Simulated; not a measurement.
**Simulated STM of Pd(100)-c(2x2)-Au surface alloy**

Aim: Tersoff-Hamann images and vacuum spectra of Pd(100)-c(2x2)-Au surface alloy.

Program: an electronic-structure code. Level of theory: plane-wave DFT, PBE, built-in PAW, in the first sound run; inputs show where later runs differ. Results are calculated unless marked as measured.

Report form: the programs' logs are mostly left out.

### 1. Starting point

The cell holds 8 atoms: 7 Pd and 1 Au. Its edges and angles: a = 3.890 Å, b = 3.890 Å, c = 23.135 Å, α = 90.0°, β = 90.0°, γ = 90.0°. Vacuum lies along c.

Structure file:

```cif
data_structure
_symmetry_space_group_name_H-M 'P 1'
_symmetry_Int_Tables_number 1
_cell_length_a 3.8900
_cell_length_b 3.8900
_cell_length_c 23.1350
_cell_angle_alpha 90.000
_cell_angle_beta 90.000
_cell_angle_gamma 90.000
_cell_volume 350.08
loop_
_atom_site_label
_atom_site_type_symbol
_atom_site_fract_x
_atom_site_fract_y
_atom_site_fract_z
_atom_site_occupancy
Pd1 Pd 0.00000 0.50000 0.36741 1
Pd2 Pd 0.50000 0.00000 0.36741 1
Pd3 Pd 0.00000 0.00000 0.45148 1
Pd4 Pd 0.50000 0.50000 0.45148 1
Pd5 Pd 0.00000 0.50000 0.53555 1
Pd6 Pd 0.50000 0.00000 0.53555 1
Pd7 Pd 0.00000 0.00000 0.61962 1
Au8 Au 0.50000 0.50000 0.63259 1
```

### 2. Relaxing the slab

The structure is relaxed first, because levels and dipoles at a surface follow the positions of the outer atoms.

input.yaml

```yaml
crystal:
  lattice:
    - [3.89, 0.0, 0.0]
    - [0.0, 3.89, 0.0]
    - [0.0, 0.0, 23.135]
  atoms:
    - { symbol: Pd, position: [0.0, 0.5, 0.3674086881] }
    - { symbol: Pd, position: [0.5, 0.0, 0.3674086881] }
    - { symbol: Pd, position: [0.0, 0.0, 0.4514804409] }
    - { symbol: Pd, position: [0.5, 0.5, 0.4514804409] }
    - { symbol: Pd, position: [0.0, 0.5, 0.5355521936] }
    - { symbol: Pd, position: [0.5, 0.0, 0.5355521936] }
    - { symbol: Pd, position: [0.0, 0.0, 0.6196239464] }
    - { symbol: Au, position: [0.5, 0.5, 0.6325913119] }
kpoints:
  mp_grid: { grid: [7, 7, 1] }
hamiltonian:
  xc: pbe
scf:
  occupations: { method: fermi_dirac, width: 0.1 }
  convergence: { dr2_threshold: 1.0e-08 }
efield:
  axis: 3
  dipole_correction: true
  ramp_position: 0.97
  ramp_width: 0.06
relax:
  f_tol: 0.015
  max_steps: 90
  constraints: [{ sites: [0, 1, 2, 3] }]
output:
  write_potential: true
  write_density: true
  volumetric_format: npy
```

Started as:

```bash
$ dft run input.yaml --threads 4 --pin off --max-ram 6144MiB --backend cpu --events-out ev --progress --plain --runs-dir out
```

Run time: 27 s. Hardware: 4 threads of Arm Neoverse V2, shared host; peak memory 0.97 GiB; 1.7 min of CPU time.

Step by step:

```tsv
step	energy less that of the first step (eV)	largest force component (eV/Å)
1	0.0000	0.4140
2	-0.0412	0.3604
3	-0.0591	0.0251
4	-0.0592	0.0008
```

The run keeps the 8 symmetry operations that it works with, so distortions that break them were not tested.

The atoms that moved most (Å):

```tsv
atom	dx	dy	dz	length
Pd7	0.000	0.000	0.135	0.135
Pd5	0.000	0.000	0.068	0.068
Pd6	0.000	0.000	0.068	0.068
Au8	0.000	0.000	-0.061	0.061
```

Numbers from this step:

- energy at zero smearing: -61956.8238 eV
- work function, upper face: 5.320 eV
- work function, lower face: 5.115 eV
- dipole along the normal: -0.01721 e·Å
- step between the vacuum levels: 0.2058 eV

The relaxation took 4 steps and lowered the energy by 0.059 eV; the largest force on the free atoms ends at 8.2e-4 eV/Å.

The work function of the upper face is 5.32 eV.

### 3. Images and spectra

This step: plane-wave DFT, PBE, built-in PAW; Tersoff-Hamann images.

In the Tersoff-Hamann model the current follows the density of the states between the Fermi level and the bias, at the tip's place. That density is a faint tail, so the mesh is dense, empty bands are added and converged tightly, and narrow windows give the spectrum.

input.yaml

```yaml
crystal:
  lattice:
    - [3.89, 0.0, 0.0]
    - [0.0, 3.89, 0.0]
    - [0.0, 0.0, 23.135]
  atoms:
    - { symbol: Pd, position: [0.0, 0.5, 0.3674086881] }
    - { symbol: Pd, position: [0.5, 0.0, 0.3674086881] }
    - { symbol: Pd, position: [0.0, 0.0, 0.4514804409] }
    - { symbol: Pd, position: [0.5, 0.5, 0.4514804409] }
    - { symbol: Pd, position: [0.0, 0.5, 0.5384823808] }
    - { symbol: Pd, position: [0.5, 0.0, 0.5384823808] }
    - { symbol: Pd, position: [0.0, 0.0, 0.6254673772] }
    - { symbol: Au, position: [0.5, 0.5, 0.6299710384] }
kpoints:
  mp_grid: { grid: [16, 16, 1] }
hamiltonian:
  xc: pbe
scf:
  occupations: { method: fermi_dirac, width: 0.05 }
  convergence: { dr2_threshold: 1.0e-09 }
  n_extra_bands: 18
efield:
  axis: 3
  dipole_correction: true
  ramp_position: 0.97
  ramp_width: 0.06
output:
  band_densities:
    - { e_range: [-0.3, 0] }
    - { e_range: [-1.0, 0] }
    - { e_range: [-2.0, 0] }
    - { e_range: [0, 0.3] }
    - { e_range: [0, 1.0] }
    - { e_range: [0, 2.0] }
    - { e_range: [-2.0, -1.8] }
    - { e_range: [-1.8, -1.6] }
    - { e_range: [-1.6, -1.4] }
    - { e_range: [-1.4, -1.2] }
    - { e_range: [-1.2, -1.0] }
    - { e_range: [-1.0, -0.8] }
    - { e_range: [-0.8, -0.6] }
    - { e_range: [-0.6, -0.4] }
    - { e_range: [-0.4, -0.2] }
    - { e_range: [-0.2, 0.0] }
    - { e_range: [0.0, 0.2] }
    - { e_range: [0.2, 0.4] }
    - { e_range: [0.4, 0.6] }
    - { e_range: [0.6, 0.8] }
    - { e_range: [0.8, 1.0] }
    - { e_range: [1.0, 1.2] }
    - { e_range: [1.2, 1.4] }
    - { e_range: [1.4, 1.6] }
    - { e_range: [1.6, 1.8] }
    - { e_range: [1.8, 2.0] }
  band_residual_tolerance: 0.0001
  dos: { projected: true, e_range: [-5, 4] }
  write_potential: true
  write_density: true
  volumetric_format: npy
```

Wall time 53 s (4 threads); peak memory 1.9 GiB.

Numbers from this step:

```yaml
energy_at_zero_smearing: -61956.8341 eV
work_function_upper_face: 5.304 eV
work_function_lower_face: 5.101 eV
dipole_along_the_normal: -0.01702 e·Å
decay_constant_at_minus_0p3_v: 1.235 Å⁻¹
decay_constant_at_minus_1_v: 1.300 Å⁻¹
decay_constant_at_minus_2_v: 1.337 Å⁻¹
decay_constant_at_plus_0p3_v: 1.209 Å⁻¹
decay_constant_at_plus_1_v: 1.184 Å⁻¹
decay_constant_at_plus_2_v: 1.066 Å⁻¹
step_between_the_vacuum_levels: 0.2035 eV
```

Tip height over the top atom over a1 and a2. Constant current at the density 6.196e-05 e/Å^3, sample bias +0.3 V.

Ten even steps from '0' (2.95 Å) to '9' (3.06 Å):
```
999887654210000001245678899
999877654221000012245677899
988876554321100112345567888
887776544322111122344567778
777665544332222223344556677
666555544333333333344555566
555544444444444444444444555
444444444444444444444444444
222333344455555555444333322
112223344555566555544332221
001122344556666665544322110
000112344556666665544321100
000012344566677666544321000
000012344566677666544321000
000112344556666665544321100
001122344556666665544322110
112223344555566555544332221
222333344455555555444333322
444444444444444444444444444
555544444444444444444444555
666555544333333333344555566
777665544332222223344556677
887776544322111122344567778
988876554321100112345567888
999877654221000012245677899
999887654210000001245678899
999987654210000001245678999
```
Columns: a1 from 0 to 0.963; rows upwards: a2 from 0 to 0.963.

Tip height over the top atom over a1 and a2. Constant current at the density 4.943e-07 e/Å^3, sample bias +0.3 V.

Ten even steps from '0' (4.993 Å) to '9' (5.014 Å):
```
999987654321000012345678999
999987654321000012345678999
999877654321000012345677899
888776543221000012234567788
777765543211000011234556777
666655432211000011223455666
555544332111000011123344555
444433222110000001122233444
333322211100000000111222333
222221111000000000011112222
111111110000000000001111111
000000000000000000000000000
000000000000000000000000000
000000000000000000000000000
000000000000000000000000000
111111110000000000001111111
222221111000000000011112222
333322211100000000111222333
444433222110000001122233444
555544332111000011123344555
666655432211000011223455666
777765543211000011234556777
888776543221000012234567788
999877654321000012345677899
999987654321000012345678999
999987654321000012345678999
999987654321000012345678999
```
Columns: a1 from 0 to 0.963; rows upwards: a2 from 0 to 0.963.

Tip height over the top atom over a1 and a2. Constant current at the density 5.836e-05 e/Å^3, sample bias -0.3 V.

Ten even steps from '0' (2.92 Å) to '9' (3.10 Å):
```
999887653211000011235678899
999877653211000011235677899
888876543221100112234567888
887766543321111112334566778
777665543322222222334556677
666555443333333333334455566
555444443333333333334444455
433333334444444444443333333
222233334445555554443333222
111222334455666655443322211
011112334556666665543321111
000112334566777766543321100
000012334566777766543321000
000012334566777766543321000
000112334566777766543321100
011112334556666665543321111
111222334455666655443322211
222233334445555554443333222
433333334444444444443333333
555444443333333333334444455
666555443333333333334455566
777665543322222222334556677
887766543321111112334566778
888876543221100112234567888
999877653211000011235677899
999887653211000011235678899
999887654210000001245678899
```
Columns: a1 from 0 to 0.963; rows upwards: a2 from 0 to 0.963.

Tip height over the top atom over a1 and a2. Constant current at the density 1.708e-06 e/Å^3, sample bias -2 V.

Ten even steps from '_' (4.976 Å) to '@' (5.041 Å):
```
______________............................____________
____________........::::::::::::::::........__________
__________........::::::::----::::::::........________
________......::::::----------------::::::......______
______......::::------============------::::......____
____......::::----====++++++++++++====----::::......__
........::::----==++++++********++++++==----::::......
........::----==++++****########****++++==----::......
......::::--==++++**######%%%%######**++++==--::::....
....::::----==++**####%%%%%%%%%%%%####**++==----::::..
....::::--==++++**##%%%%@@@@@@@@%%%%##**++++==--::::..
....::::--==++**####%%@@@@@@@@@@@@%%####**++==--::::..
....::----==++**##%%%%@@@@@@@@@@@@%%%%##**++==----::..
....::----==++**##%%%%@@@@@@@@@@@@%%%%##**++==----::..
....::::--==++**####%%@@@@@@@@@@@@%%####**++==--::::..
....::::--==++++**##%%%%@@@@@@@@%%%%##**++++==--::::..
....::::----==++**####%%%%%%%%%%%%####**++==----::::..
......::::--==++++**######%%%%######**++++==--::::....
........::----==++++****########****++++==----::......
........::::----==++++++********++++++==----::::......
____......::::----====++++++++++++====----::::......__
______......::::------============------::::......____
________......::::::----------------::::::......______
__________........::::::::----::::::::........________
____________........::::::::::::::::........__________
______________............................____________
______________............................____________
```
Columns: a1 from 0 to 0.963; rows upwards: a2 from 0 to 0.963.

Density over a1 and a2. Constant height 5 Å over the top atom, sample bias -2 V.

Values in units of 1e-6 e/Å³, 12 rows by 16 columns, each cell a mean:
```
1.6 1.6 1.6 1.6 1.6 1.7 1.7 1.7 1.7 1.7 1.7 1.6 1.6 1.6 1.6 1.6
1.6 1.6 1.6 1.6 1.7 1.7 1.7 1.7 1.7 1.7 1.7 1.7 1.7 1.6 1.6 1.6
1.6 1.6 1.7 1.7 1.7 1.7 1.8 1.8 1.8 1.8 1.7 1.7 1.7 1.7 1.6 1.6
1.6 1.7 1.7 1.7 1.7 1.8 1.8 1.8 1.8 1.8 1.8 1.8 1.7 1.7 1.7 1.6
1.7 1.7 1.7 1.7 1.8 1.8 1.9 1.9 1.9 1.9 1.8 1.8 1.8 1.7 1.7 1.7
1.7 1.7 1.7 1.7 1.8 1.8 1.9 1.9 1.9 1.9 1.9 1.8 1.8 1.7 1.7 1.7
1.7 1.7 1.7 1.7 1.8 1.8 1.9 1.9 1.9 1.9 1.9 1.8 1.8 1.7 1.7 1.7
1.6 1.7 1.7 1.7 1.8 1.8 1.8 1.9 1.9 1.9 1.8 1.8 1.7 1.7 1.7 1.7
1.6 1.6 1.7 1.7 1.7 1.8 1.8 1.8 1.8 1.8 1.8 1.7 1.7 1.7 1.7 1.6
1.6 1.6 1.6 1.7 1.7 1.7 1.7 1.7 1.7 1.7 1.7 1.7 1.7 1.7 1.6 1.6
1.6 1.6 1.6 1.6 1.7 1.7 1.7 1.7 1.7 1.7 1.7 1.7 1.6 1.6 1.6 1.6
1.6 1.6 1.6 1.6 1.6 1.6 1.7 1.7 1.7 1.7 1.7 1.6 1.6 1.6 1.6 1.6
```
Columns: a1 from 0 to 0.963; rows upwards: a2 from 0 to 0.963.

Local density of states 4 A over the top atom against energy, zero at the Fermi level; values in e/(Å³ eV):

```tsv
energy (eV)	mean over the cell	over Au (atom 8)	over Pd (atom 7)
-1.90	4.6e-6	5.2e-6	3.8e-6
-1.70	7.0e-6	1.0e-5	3.8e-6
-1.50	6.6e-6	9.6e-6	4.0e-6
-1.30	6.5e-6	1.1e-5	3.4e-6
-1.10	1.5e-5	2.0e-5	1.2e-5
-0.90	2.3e-5	2.8e-5	2.3e-5
-0.70	1.5e-5	2.1e-5	1.3e-5
-0.50	1.5e-5	1.5e-5	1.8e-5
-0.30	1.3e-5	1.2e-5	1.6e-5
-0.10	1.9e-5	2.0e-5	1.9e-5
0.10	2.8e-5	2.8e-5	2.9e-5
0.30	2.0e-5	2.3e-5	1.9e-5
0.50	1.3e-5	1.5e-5	1.2e-5
0.70	2.5e-5	2.6e-5	2.6e-5
0.90	1.8e-5	1.9e-5	1.7e-5
1.10	6.1e-5	6.3e-5	6.2e-5
1.30	6.5e-5	7.6e-5	6.0e-5
1.50	5.4e-5	5.6e-5	5.3e-5
1.70	8.6e-5	8.5e-5	9.2e-5
1.90	8.5e-5	8.7e-5	9.0e-5
```

States from -1 to 0 eV. The planar mean of the window's density by height over the top atom:

```tsv
height over the top atom (Å)	planar mean of the window's density (e/Å³)
1.50	0.00985
1.75	0.00533
2.00	0.00284
2.25	0.00151
2.50	8.0e-4
2.75	4.3e-4
3.00	2.3e-4
3.25	1.2e-4
3.50	6.2e-5
3.75	3.3e-5
4.00	1.7e-5
4.25	8.9e-6
4.50	4.6e-6
4.75	2.4e-6
5.00	1.2e-6
5.25	6.5e-7
5.50	3.4e-7
5.75	1.8e-7
6.00	9.2e-8
6.25	4.8e-8
6.50	2.5e-8
6.75	1.3e-8
7.00	7.1e-9
```

Projected DOS per atom over height of the atomic layer and energy from the Fermi level. Layers: Pd2 Pd2 Pd2 PdAu from below.

Values in states/eV, 22 rows by 4 columns, each cell a mean:
```
0.01 0.02 0.02 0.04
0.01 0.02 0.02 0.03
0.02 0.02 0.02 0.03
0.02 0.03 0.03 0.04
0.03 0.04 0.05 0.07
0.04 0.04 0.05 0.08
0.05 0.06 0.07 0.10
0.05 0.08 0.08 0.11
0.29 0.17 0.20 0.19
1.57 1.79 1.51 0.84
2.18 2.37 2.28 1.60
2.88 1.88 2.10 2.22
2.45 1.47 2.25 2.60
2.78 1.60 1.68 2.50
2.25 1.23 1.53 1.80
2.70 2.58 2.53 1.87
1.70 1.73 2.16 1.60
1.15 1.54 1.39 1.74
1.68 2.08 1.24 2.51
1.54 2.43 1.47 2.06
0.79 2.23 2.39 2.31
0.23 0.96 1.30 1.51
```
Columns: height of the atomic layer (Å) from 8.5 to 14.5; rows upwards: energy from the Fermi level (eV) from -4.97 to 3.92.

Band density in the ca plane at fractional y = 0.500, with atoms of Pd and Au within 0.2 Å of it.

Ten steps, logarithmic in the rise over the least value, from '0' (0.00 Å⁻³) to '9' (0.69 Å⁻³), each cell a mean:
```
01257888510001479985200000000000000000000000
01235665311211256763100100000000000000000000
00122332135653123321012221000000000000000000
00001100268986200000145432100000000000000000
00000000369996300000245542100000000000000000
00000000369996300000245542100000000000000000
00011111257775111110134431000000000000000000
00124553113431135542011110000000000000000000
01246887410101478874100000000000000000000000
01257898520001489985200000000000000000000000
```
Columns run along c (16.0 Å, from fractional 0.28 to 0.97 of the cell), rows up along a (3.9 Å). Atoms in or near the plane, at fractional coordinates: Pd at (0.37, 0.00), Pd at (0.45, 0.50), Pd at (0.54, 0.00), Au at (0.63, 0.50).

Band density in the ca plane at fractional y = 0.500, with atoms of Pd and Au within 0.2 Å of it.

Ten steps, logarithmic in the rise over the least value, from '0' (0.0 Å⁻³) to '9' (1.6 Å⁻³), each cell a mean:
```
01368998620001589985200000000000000000000000
01246776311221367763111111000000000000000000
00123443235653134431134432100000000000000000
00011111368985211100356653210000000000000000
00001001479997410001467654210000000000000000
00011111378986310001366654210000000000000000
00112221246764212211245543100000000000000000
01234664213432246642112221100000000000000000
01357897520111479974211111000000000000000000
01368999630002589985210000000000000000000000
```
Columns run along c (16.0 Å, from fractional 0.28 to 0.97 of the cell), rows up along a (3.9 Å). Atoms in or near the plane, at fractional coordinates: Pd at (0.37, 0.00), Pd at (0.45, 0.50), Pd at (0.54, 0.00), Au at (0.63, 0.50).

Band density in the ca plane at fractional y = 0.500, with atoms of Pd and Au within 0.2 Å of it.

Ten steps, logarithmic in the rise over the least value, from '0' (0.0 Å⁻³) to '9' (3.1 Å⁻³), each cell a mean:
```
01358998631012589985211111000000000000000000
01246776422222367763112221100000000000000000
00123443235653234431134442100000000000000000
00112211357875311111367654210000000000000000
00011111479987410001467764210000000000000000
00011111368986310001467764210000000000000000
00122322246764222211256653210000000000000000
01235664323432245542123322100000000000000000
01257897521112478874211111000000000000000000
01368999631012589986211110000000000000000000
```
Columns run along c (16.0 Å, from fractional 0.28 to 0.97 of the cell), rows up along a (3.9 Å). Atoms in or near the plane, at fractional coordinates: Pd at (0.37, 0.00), Pd at (0.45, 0.50), Pd at (0.54, 0.00), Au at (0.63, 0.50).

By hand: a state at energy E under a flat barrier decays with κ = 0.512 √(barrier in eV) Å⁻¹. For the window at +0.3 V the mean barrier is 5.30 − (+0.15) = 5.15 eV, so κ = 1.16 Å⁻¹ for states at the zone centre; the fit gives 1.21 Å⁻¹. It is larger, as for states with momentum along the surface, which decay faster.

Over the biases and setpoints the corrugation runs from 0.011 to 0.21 Å.

### 4. The same run with other settings

A run with a changed input: it repeats the earlier run that gave the images with kpoints.mp_grid.grid from [16, 16, 1] to [4, 4, 1]; its output block differs too.

input.yaml, the sections that differ from step 3:

```yaml
kpoints:
  mp_grid: { grid: [4, 4, 1] }
output:
  band_densities: [{ e_range: [-1.0, 0] }, { e_range: [0, 1.0] }]
  write_potential: true
  write_density: true
  volumetric_format: npy
# crystal, hamiltonian, scf, efield: as in step 3
```

Run time: 5.9 s. Hardware: 4 threads; peak memory 0.88 GiB.

```tsv
quantity	this run	earlier run	difference
work function, upper face (eV)	5.129	5.304	-0.17
work function, lower face (eV)	4.902	5.101	-0.20
dipole along the normal (e·Å)	-0.01901	-0.01702	-0.0020
decay constant at -1 V (Å⁻¹)	1.320	1.300	0.020
corrugation at -1 V, setpoint from 3 Å (Å)	0.1905	0.1810	0.0095
decay constant at +1 V (Å⁻¹)	1.114	1.184	-0.070
corrugation at +1 V, setpoint from 3 Å (Å)	0.1325	0.1390	-0.0065
```

What moves beyond 0.01 in its unit (for the dipole 0.5 % and 5e-5 e·Å, for corrugations under 0.1 Å a tenth of their size): dipole along the normal (-0.00199 e·Å), work function, lower face (-0.199 eV), work function, upper face (-0.175 eV), decay constant at +1 V (-0.0703 Å⁻¹) and decay constant at -1 V (+0.0195 Å⁻¹).

The change shows in the results, which are not taken further.

[end of part 1 of 2]

[Logs are printed without paths, hosts, clocks, repeated set-up lines and the standing remarks that a program may print on its own settings, such as how far it seeks lower states.]

[Hosts, paths, dates, database ids (printed as entryN), source tags and the programs' standing remarks are cut or masked in the printed files.]
